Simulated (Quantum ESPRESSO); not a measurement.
# Bands by layer and vacuum level of the (110) face of bcc Mo (4-atom slab), part 5 of 5

How far below the vacuum do the levels of the (110) face of bcc Mo (4-atom slab) lie, and where along the normal do they sit?

Quantum ESPRESSO 7.5; DFT, PBEsol, plane waves, ultrasoft GBRV pseudopotentials, scalar-relativistic.

So far. Step 5 (Projected DOS and spectra): At the Fermi level the DOS is 3.64 states/eV a cell, and on the broadened curves Mo 4d holds 78 % of the total there.

## (6) Bands by layer (continued)

A(k,E), middle over k along the path and E. Zero: Fermi level.

Ten even steps from '_' (0.01 eV⁻¹) to '@' (2.99 eV⁻¹), each cell a mean:
```
####++----**##..__..==..--####----==##++..__::..::------==**
--==##********--__----------==%%******++----------::......==
::..::++==--------==++==--::..--++==::======--::..--::__::::
__..__::..::..::++==--..____............----::..--....::..__
______..::....::--==..______..__::........--..__..........__
________..____::::::____________....____--..____..__....____
==::....::--::==----____..==......--------....::::______..==
__--::::..**@@##==....____..--::..::%%%%==--::::______::--__
____--::++==::==@@__..::..__..----**::--**==----::....--..__
__..::++--____::====::______..--++::____::++--....--++==..__
::::==--::::::::::::::__..::--==--::::::--++++--::......::::
++++====--::::::__....::--++++====--::::::..::==--==++**++++
......__..::::__..--..__............--::__..====++##**==::..
--------..______..::::::::------::________::==++++****--::--
......::::____..--==--........::::..____..::--==++--..==::..
==++++..::....::..--##++--==**--::::....::....__________++==
==::..::..::::::::__..**##--..::..::::::....______________--
______......::....______________::__::..__..________________
________::____..________________....____::__________________
__________--::::__________________::::::..__________________
____________..______________________....____________________
____________________________________________________________
```
Columns: k along the path (Å⁻¹) from 0 to 6.20 (not evenly spaced); rows upwards: E (eV) from -7.7 to 1.82.

Peaks of A(k,E) at the labelled points: for each region the eleven nearest the zero at most, each over 6 % of that point's highest, and the highest may be left out; weight and spread sum the levels within three half widths or 0.3 eV, so near peaks share levels. Peaks of the spectral function, the first 40 of 126 rows:

| point | weight on | E (eV) | A (1/eV) | weight near the peak | rms spread of levels (eV) |
| --- | --- | --- | --- | --- | --- |
| (½,0) | total | -5.14 | 6.465 | 2 | 0 |
| (½,0) | total | -4.14 | 6.56 | 2 | 0 |
| (½,0) | total | -3.28 | 6.677 | 2 | 0 |
| (½,0) | total | -2.76 | 6.613 | 2 | 0 |
| (½,0) | total | -0.94 | 6.452 | 2 | 0 |
| (½,0) | total | 0.98 | 6.823 | 2 | 0 |
| (½,0) | total | 1.5 | 8.65 | 4 | 0.079 |
| (½,0) | total | 1.62 | 8.584 | 4 | 0.079 |
| (½,0) | top | -5.14 | 1.285 | 0.393 | 0 |
| (½,0) | top | -4.14 | 2.396 | 0.737 | 0 |
| (½,0) | top | -3.28 | 1.742 | 0.509 | 0 |
| (½,0) | top | -2.76 | 2.637 | 0.81 | 0 |
| (½,0) | top | -0.94 | 1.872 | 0.579 | 0 |
| (½,0) | top | 0.98 | 2.425 | 0.718 | 0 |
| (½,0) | top | 1.5 | 2.571 | 1.239 | 0.079 |
| (½,0) | top | 1.62 | 2.781 | 1.239 | 0.079 |
| (½,0) | middle | -5.14 | 3.895 | 1.215 | 0 |
| (½,0) | middle | -4.14 | 1.768 | 0.527 | 0 |
| (½,0) | middle | -3.28 | 3.193 | 0.982 | 0 |
| (½,0) | middle | -2.76 | 1.338 | 0.38 | 0 |
| (½,0) | middle | -0.94 | 2.709 | 0.842 | 0 |
| (½,0) | middle | 0.98 | 1.974 | 0.564 | 0 |
| (½,0) | middle | 1.5 | 3.507 | 1.522 | 0.078 |
| Γ | total | -5.28 | 3.677 | 1 | 0 |
| Γ | total | -4.94 | 3.517 | 1 | 0 |
| Γ | total | -3.46 | 3.351 | 1 | 0 |
| Γ | total | -2.88 | 3.405 | 1 | 0 |
| Γ | total | -1.88 | 3.779 | 1 | 0 |
| Γ | total | -1.42 | 8.986 | 5 | 0.095 |
| Γ | total | -1.26 | 10.27 | 5 | 0.095 |
| Γ | total | 0.14 | 4.53 | 2 | 0.071 |
| Γ | total | 0.22 | 4.547 | 2 | 0.071 |
| Γ | total | 1.14 | 6.539 | 2 | 0.025 |
| Γ | total | 1.68 | 9.65 | 4 | 0.069 |
| Γ | top | -5.66 | 0.893 | 0.246 | 0 |
| Γ | top | -5.28 | 1.349 | 0.374 | 0 |
| Γ | top | -4.94 | 1.367 | 0.395 | 0 |
| Γ | top | -3.46 | 0.551 | 0.155 | 0 |
| Γ | top | -2.88 | 1.046 | 0.311 | 0 |
| Γ | top | -1.88 | 1.412 | 0.391 | 0 |

States with weight above 0.08 nearest the zero at (½,0) of the zone, within the window kept, -6.9 to 1.9 eV (levels that the program groups as degenerate share a row):

| E (eV) | weight, total | weight, top | weight, middle |
| --- | --- | --- | --- |
| -5.14 | 2.00 | 0.39 | 1.22 |
| -4.14 | 2.00 | 0.74 | 0.53 |
| -3.29 | 2.00 | 0.51 | 0.98 |
| -2.75 | 2.00 | 0.81 | 0.38 |
| -0.94 | 2.00 | 0.58 | 0.84 |
| 0.98 | 2.00 | 0.72 | 0.56 |
| 1.48 | 2.00 | 0.56 | 0.88 |
| 1.64 | 2.00 | 0.68 | 0.64 |

States with weight above 0.08 nearest the zero at Γ of the zone, within the window kept, -6.9 to 1.9 eV (levels that the program groups as degenerate share a row):

| E (eV) | weight, total | weight, top | weight, middle |
| --- | --- | --- | --- |
| -1.44 | 2.00 | 0.44 | 1.11 |
| -1.30 | 1.00 | 0.43 | 0.14 |
| -1.23 | 1.00 | 0.24 | 0.51 |
| -1.23 | 1.00 | 0.41 | 0.19 |
| 0.11 | 1.00 | 0.40 | 0.19 |
| 0.25 | 1.00 | 0.44 | 0.12 |
| 1.11 | 1.00 | 0.23 | 0.53 |
| 1.16 | 1.00 | 0.20 | 0.59 |
| 1.56 | 1.00 | 0.17 | 0.66 |
| 1.65 | 1.00 | 0.31 | 0.36 |

States with weight above 0.08 nearest the zero at (0,½) of the zone, within the window kept, -6.9 to 1.9 eV (levels that the program groups as degenerate share a row):

| E (eV) | weight, total | weight, top | weight, middle |
| --- | --- | --- | --- |
| -4.22 | 1.00 | 0.42 | 0.15 |
| -4.03 | 1.00 | 0.42 | 0.17 |
| -3.23 | 1.00 | 0.24 | 0.51 |
| -1.90 | 1.00 | 0.31 | 0.38 |
| -1.75 | 1.00 | 0.41 | 0.17 |
| 0.63 | 1.00 | 0.38 | 0.24 |
| 0.68 | 1.00 | 0.38 | 0.23 |
| 0.95 | 1.00 | 0.35 | 0.30 |
| 1.04 | 1.00 | 0.23 | 0.53 |
| 1.66 | 1.00 | 0.40 | 0.20 |

States with weight above 0.08 nearest the zero at (½,½) of the zone, within the window kept, -6.9 to 1.9 eV (levels that the program groups as degenerate share a row):

| E (eV) | weight, total | weight, top | weight, middle |
| --- | --- | --- | --- |
| -5.14 | 2.00 | 0.39 | 1.22 |
| -4.14 | 2.00 | 0.74 | 0.53 |
| -3.29 | 2.00 | 0.51 | 0.98 |
| -2.75 | 2.00 | 0.81 | 0.38 |
| -0.94 | 2.00 | 0.58 | 0.84 |
| 0.98 | 2.00 | 0.72 | 0.56 |
| 1.48 | 2.00 | 0.56 | 0.88 |
| 1.64 | 2.00 | 0.68 | 0.64 |

## (7) Results

```
work function                                                                 : 4.70 eV
Mo 4d centre of the filled part above −10 eV, from the plotted curve, layer 1 : -2.28 eV
Mo 4d centre of the filled part above −10 eV, from the plotted curve, layer 3 : -3.00 eV
```

What this shows: The Fermi level of the (110) face of bcc Mo (4-atom slab) lies 4.70 eV below the vacuum. In the main run, from 1486.7 eV towards hard X-rays the Mo 5s share grows by 27 points, as its cross section falls more slowly with photon energy than those of the shells it gains on. Small or evenly spaced maxima in the DOS and spectra can be ripples of the k-mesh or the slab's few quantum-well levels. The slab's own atoms span 6.4 Å, so bulk bands appear as a few quantum-well levels, and states of the two faces can mix.

Wall times in the study that this comes from, which may hold more runs than are used here (PBEsol, Mo, 4 atoms, cutoff 544.2 eV), on shared hosts:

| program | run | k-mesh | hardware | wall time |
| --- | --- | --- | --- | --- |
| Quantum ESPRESSO's pw.x | relaxation of atoms | 14×14×1 | 4 MPI ranks of Intel Xeon at 2.50GHz (Skylake/Cascade Lake) | 13 min |
| Quantum ESPRESSO's pw.x | SCF | 16×16×1 | 4 MPI ranks of Intel Xeon at 2.50GHz (Skylake/Cascade Lake) | 3.3 min |
| Quantum ESPRESSO's pp.x and average.x | post-processing | 16×16×1 | 1 thread of Intel Xeon at 2.50GHz (Skylake/Cascade Lake) | 5 s |
| Quantum ESPRESSO's projwfc.x | projections | 16×16×1 | 4 MPI ranks of Intel Xeon at 2.50GHz (Skylake/Cascade Lake) | 6.5 s |
| Quantum ESPRESSO's pw.x | bands at fixed density | – | 4 MPI ranks of Intel Xeon at 2.50GHz (Skylake/Cascade Lake) | 56 s |

Each time is that of one step. Some steps read the files of earlier runs, which need not all be listed here.

[Logs are printed without paths, hosts, clocks, repeated set-up lines and the standing remarks that a program may print on its own settings, such as how far it seeks lower states.]

[Hosts, paths, dates, database ids (printed as entryN), source tags and the programs' standing remarks are cut or masked in the printed files.]

[Maps of the electrostatic potential energy from the unnamed code leave out the sawtooth potential of an applied field or a dipole correction, so their vacuum need not be flat; work functions include it.]
